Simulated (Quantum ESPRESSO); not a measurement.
# Carriers in GaP, part 5 of 6

How do electrons and holes move in GaP? Find the band edges, their curvature and the transport coefficients against doping.

Quantum ESPRESSO 7.5; DFT PBEsol, scalar-relativistic, plane waves, GBRV ultrasoft pseudopotentials.

So far, gap on the ground-state mesh (eV): step 2 (a first look on a coarse mesh) 1.51; step 3 (relaxing the structure) 1.49. The relaxed cell has a = 5.430 Å (conventional setting).

## 7. Locating the extrema

An extremum need not lie on a mesh point. Small steps around each candidate give slope and curvature, and a Newton step moves towards the true extremum.

Input file bands.in:

```
&control
  verbosity = 'high'
   calculation = 'bands'
   prefix = 'x'
   outdir = './tmp'
   pseudo_dir = './pseudo'
/
&system
  nbnd = 20
   ibrav = 0
   nat = 2
   ntyp = 2
   ecutwfc = 45.0
   ecutrho = 270.0
   occupations = 'fixed'
/
&electrons
  diago_full_acc = .true.
  diago_thr_init = 1.0d-9
   conv_thr = 1.0d-12
   mixing_beta = 0.7
   electron_maxstep = 100
/
ATOMIC_SPECIES
 P      30.9738  P.upf
 Ga     69.7230  Ga.upf
CELL_PARAMETERS angstrom
     0.000000000    2.714873464    2.714873464
     2.714873464    0.000000000    2.714873464
     2.714873464    2.714873464    0.000000000
ATOMIC_POSITIONS crystal
 P      0.000000000   0.000000000   0.000000000
 Ga     0.250000000   0.250000000   0.250000000
K_POINTS crystal
 19
   0.000000000  0.444444444  0.444444444 1
   0.000000000  0.468500706  0.468500706 1
   0.024056261  0.444444444  0.468500706 1
   0.024056261  0.468500706  0.444444444 1
   0.017010345  0.461454790  0.478465135 1
  -0.017010345  0.461454790  0.444444444 1
   0.017010345  0.478465135  0.461454790 1
  -0.017010345  0.444444444  0.461454790 1
   0.034020691  0.461454790  0.461454790 1
   0.000000000  0.427434099  0.461454790 1
   0.000000000  0.420388183  0.420388183 1
  -0.024056261  0.444444444  0.420388183 1
  -0.024056261  0.420388183  0.444444444 1
  -0.017010345  0.427434099  0.410423754 1
   0.017010345  0.427434099  0.444444444 1
  -0.017010345  0.410423754  0.427434099 1
   0.017010345  0.444444444  0.427434099 1
  -0.034020691  0.427434099  0.427434099 1
   0.000000000  0.461454790  0.427434099 1
```

Started as:

```bash
$ OMP_NUM_THREADS=1 mpirun -n 4 pw.x -nk 4 -in bands.in > bands.out
```

What it wrote:

```text
[banner, memory and clock lines left out]
Program PWSCF v.7.5

     Atomic positions and unit cell read from directory:
     ./tmp/x.save/

     Message from routine setup:
     using ibrav=0 with symmetry is DISCOURAGED, use correct ibrav instead

     G-vector sticks info

     bravais-lattice index     =            0
     lattice parameter (alat)  =       7.2554  a.u.
     unit-cell volume          =     270.0694 (a.u.)^3
     number of atoms/cell      =            2
     number of atomic types    =            2
     number of electrons       =        24.00
     number of Kohn-Sham states=           20
     kinetic-energy cutoff     =      45.0000  Ry
     charge density cutoff     =     270.0000  Ry
     Exchange-correlation= SLA  PW   PSX  PSC
                           (   1   4  10   8   0   0   0)

     celldm(1)=   7.255435  celldm(2)=   0.000000  celldm(3)=   0.000000
     celldm(4)=   0.000000  celldm(5)=   0.000000  celldm(6)=   0.000000

     crystal axes: (cart. coord. in units of alat)
               a(1) = (   0.000000   0.707107   0.707107 )
               a(2) = (   0.707107   0.000000   0.707107 )
               a(3) = (   0.707107   0.707107   0.000000 )

     reciprocal axes: (cart. coord. in units 2 pi/alat)
               b(1) = ( -0.707107  0.707107  0.707107 )
               b(2) = (  0.707107 -0.707107  0.707107 )
               b(3) = (  0.707107  0.707107 -0.707107 )

     PseudoPot. # 1 for P  read from file:
     ./pseudo/P.upf
     Pseudo is Ultrasoft + core correction, Zval =  5.0
     Using radial grid of  903 points,  6 beta functions with:
                l(1) =   0
                l(2) =   0
                l(3) =   1
                l(4) =   1
                l(5) =   2
                l(6) =   2
     Q(r) pseudized with  8 coefficients,  rinner =    1.300   1.300   1.300
                                                       1.300   1.300

     PseudoPot. # 2 for Ga read from file:
     ./pseudo/Ga.upf
     Pseudo is Ultrasoft + core correction, Zval = 19.0
     Using radial grid of  871 points,  6 beta functions with:
                l(1) =   0
                l(2) =   0
                l(3) =   1
                l(4) =   1
                l(5) =   2
                l(6) =   2
     Q(r) pseudized with  8 coefficients,  rinner =    1.250   1.250   1.250
                                                       1.250   1.250

     atomic species   valence    mass     pseudopotential
     P                 5.00    30.97380     P ( 1.00)
     Ga               19.00    69.72300     Ga( 1.00)

     24 Sym. Ops. (no inversion) found

   Cartesian axes

     site n.     atom                  positions (alat units)
         1        P      tau(   1) = (   0.0000000   0.0000000   0.0000000  )
         2        Ga     tau(   2) = (   0.3535534   0.3535534   0.3535534  )

   Crystallographic axes

     site n.     atom                  positions (cryst. coord.)
         1        P      tau(   1) = (  0.0000000  0.0000000  0.0000000  )
         2        Ga     tau(   2) = (  0.2500000  0.2500000  0.2500000  )

     number of k points=    19
                       cart. coord. in units 2pi/alat
        k(    1) = (   0.6285394   0.0000000  -0.0000000), wk =   0.1052632
        k(    2) = (   0.6625601  -0.0000000   0.0000000), wk =   0.1052632
        k(    3) = (   0.6285394   0.0340207  -0.0000000), wk =   0.1052632
        k(    4) = (   0.6285394  -0.0000000   0.0340207), wk =   0.1052632
        k(    5) = (   0.6525956   0.0240563   0.0000000), wk =   0.1052632
        k(    6) = (   0.6525956  -0.0240563   0.0000000), wk =   0.1052632
        [...]

                       cryst. coord.
        k(    1) = (   0.0000000   0.4444444   0.4444444), wk =   0.1052632
        k(    2) = (  -0.0000000   0.4685007   0.4685007), wk =   0.1052632
        k(    3) = (   0.0240563   0.4444444   0.4685007), wk =   0.1052632
        k(    4) = (   0.0240563   0.4685007   0.4444444), wk =   0.1052632
        k(    5) = (   0.0170103   0.4614548   0.4784651), wk =   0.1052632
        k(    6) = (  -0.0170103   0.4614548   0.4444444), wk =   0.1052632
        [...]

     Dense  grid:    20179 G-vectors     FFT dimensions: (  40,  40,  40)

     Smooth grid:    11017 G-vectors     FFT dimensions: (  32,  32,  32)

     Dynamical RAM for                 wfc:       0.42 MB

     Dynamical RAM for     wfc (w. buffer):       0.42 MB

     Dynamical RAM for           str. fact:       0.62 MB

     Dynamical RAM for           local pot:       0.00 MB

     Dynamical RAM for          nlocal pot:       0.76 MB

     Dynamical RAM for                qrad:       2.64 MB

     Dynamical RAM for          rho,v,vnew:       2.39 MB

     Dynamical RAM for           G-vectors:       1.24 MB

     Dynamical RAM for          h,s,v(r/c):       0.07 MB

     Dynamical RAM for          <psi|beta>:       0.01 MB

     Dynamical RAM for                 psi:       0.84 MB

     Dynamical RAM for                hpsi:       0.84 MB

     Dynamical RAM for                spsi:       0.84 MB

     Dynamical RAM for      wfcinit/wfcrot:       0.85 MB

     Dynamical RAM for           addusdens:      14.62 MB

     The potential is recalculated from file :
     ./tmp/x.save/charge-density

     Starting wfcs are   16 randomized atomic wfcs +    4 random wfcs

     Band Structure Calculation
     Davidson diagonalization with overlap

     Computing kpt #:     1  of     5 on this pool

     Computing kpt #:     2  of     5 on this pool

     Computing kpt #:     3  of     5 on this pool

     Computing kpt #:     4  of     5 on this pool

     Computing kpt #:     5  of     5 on this pool

     ethr =  1.00E-09,  avg # of iterations = 36.4

     End of band structure calculation

          k = 0.6285 0.0000-0.0000 (  1371 PWs)   bands (ev):

   -86.0827 -86.0827 -86.0827  -6.8523  -6.6633  -6.6633  -6.6627  -6.6028
    -1.9835   1.2082   5.0917   5.0917   9.2395   9.6773  17.9059  17.9059
    18.6232  19.9469  21.2165  21.2165

          k = 0.6626-0.0000 0.0000 (  1371 PWs)   bands (ev):

   -86.0828 -86.0826 -86.0826  -6.8543  -6.6636  -6.6618  -6.6618  -6.6023
    -1.8393   1.0236   5.0558   5.0558   9.2593   9.5619  18.2212  18.2212
    18.8440  20.0490  20.8651  20.8651

          k = 0.6285 0.0340-0.0000 (  1373 PWs)   bands (ev):

   -86.0828 -86.0827 -86.0826  -6.8520  -6.6644  -6.6639  -6.6613  -6.6030
    -1.9800   1.2098   5.0625   5.0745   9.2910   9.7233  17.6695  17.8932
    18.7357  19.9614  21.1371  21.2369

          k = 0.6285-0.0000 0.0340 (  1373 PWs)   bands (ev):

   -86.0828 -86.0827 -86.0826  -6.8520  -6.6644  -6.6639  -6.6613  -6.6030
    -1.9800   1.2098   5.0625   5.0745   9.2910   9.7233  17.6695  17.8932
    18.7357  19.9614  21.1371  21.2369

     [... levels at further points cut ...]
          k = 0.6285-0.0241 0.0241 (  1373 PWs)   bands (ev):

   -86.0828 -86.0827 -86.0827  -6.8520  -6.6647  -6.6635  -6.6614  -6.6030
    -1.9800   1.2098   5.0377   5.1000   9.2871   9.7266  17.7291  17.8205
    18.7538  19.9534  21.1300  21.2468

     XML data file, pseudopotentials, collected wavefunctions
```

Elapsed: 2.8 s, on 4 MPI ranks of Intel Xeon Platinum 8559C (Emerald Rapids), shared host; peak memory 0.09 GiB.

## 8. Locating the extrema

Input file bands.in:

```
&control
  verbosity = 'high'
   calculation = 'bands'
   prefix = 'x'
   outdir = './tmp'
   pseudo_dir = './pseudo'
/
&system
  nbnd = 20
   ibrav = 0
   nat = 2
   ntyp = 2
   ecutwfc = 45.0
   ecutrho = 270.0
   occupations = 'fixed'
/
&electrons
  diago_full_acc = .true.
  diago_thr_init = 1.0d-9
   conv_thr = 1.0d-12
   mixing_beta = 0.7
   electron_maxstep = 100
/
ATOMIC_SPECIES
 P      30.9738  P.upf
 Ga     69.7230  Ga.upf
CELL_PARAMETERS angstrom
     0.000000000    2.714873464    2.714873464
     2.714873464    0.000000000    2.714873464
     2.714873464    2.714873464    0.000000000
ATOMIC_POSITIONS crystal
 P      0.000000000   0.000000000   0.000000000
 Ga     0.250000000   0.250000000   0.250000000
K_POINTS crystal
 19
   0.000000000  0.430930270  0.430930270 1
   0.000000000  0.438949023  0.438949023 1
   0.008018754  0.430930270  0.438949023 1
   0.008018754  0.438949023  0.430930270 1
   0.005670115  0.436600385  0.442270500 1
  -0.005670115  0.436600385  0.430930270 1
   0.005670115  0.442270500  0.436600385 1
  -0.005670115  0.430930270  0.436600385 1
   0.011340230  0.436600385  0.436600385 1
   0.000000000  0.425260154  0.436600385 1
   0.000000000  0.422911516  0.422911516 1
  -0.008018754  0.430930270  0.422911516 1
  -0.008018754  0.422911516  0.430930270 1
  -0.005670115  0.425260154  0.419590039 1
   0.005670115  0.425260154  0.430930270 1
  -0.005670115  0.419590039  0.425260154 1
   0.005670115  0.430930270  0.425260154 1
  -0.011340230  0.425260154  0.425260154 1
   0.000000000  0.436600385  0.425260154 1
```

What it wrote:

```text
[banner, memory and clock lines left out]
Program PWSCF v.7.5

     Atomic positions and unit cell read from directory:
     ./tmp/x.save/

     Message from routine setup:
     using ibrav=0 with symmetry is DISCOURAGED, use correct ibrav instead

     G-vector sticks info

     bravais-lattice index     =            0
     lattice parameter (alat)  =       7.2554  a.u.
     unit-cell volume          =     270.0694 (a.u.)^3
     number of atoms/cell      =            2
     number of atomic types    =            2
     number of electrons       =        24.00
[...]
18.5595  19.9171  21.3110  21.3110

          k = 0.6094 0.0113 0.0000 (  1377 PWs)   bands (ev):

[...]
18.4787  19.8732  21.4403  21.4572

          k = 0.6094 0.0000 0.0113 (  1377 PWs)   bands (ev):

[...]
18.4787  19.8732  21.4403  21.4572

     [... levels at further points cut ...]
          k = 0.6094-0.0080 0.0080 (  1377 PWs)   bands (ev):

   -86.0828 -86.0827 -86.0827  -6.8507  -6.6646  -6.6645  -6.6618  -6.6032
    -2.0871   1.3445   5.1145   5.1214   9.2415   9.7628  17.6714  17.6856
    18.4791  19.8731  21.4416  21.4559

     XML data file, pseudopotentials, collected wavefunctions
```

Run time: 2.7 s. Hardware: 4 MPI ranks; peak memory 0.09 GiB.

(Continued in part 6 of 6.)

[Launcher and loader lines and one remark on files are left out of these logs.]

[Logs are printed without paths, hosts, clocks, repeated set-up lines and the standing remarks that a program may print on its own settings, such as how far it seeks lower states.]

[Hosts, paths, dates, database ids (printed as entryN), source tags and the programs' standing remarks are cut or masked in the printed files.]
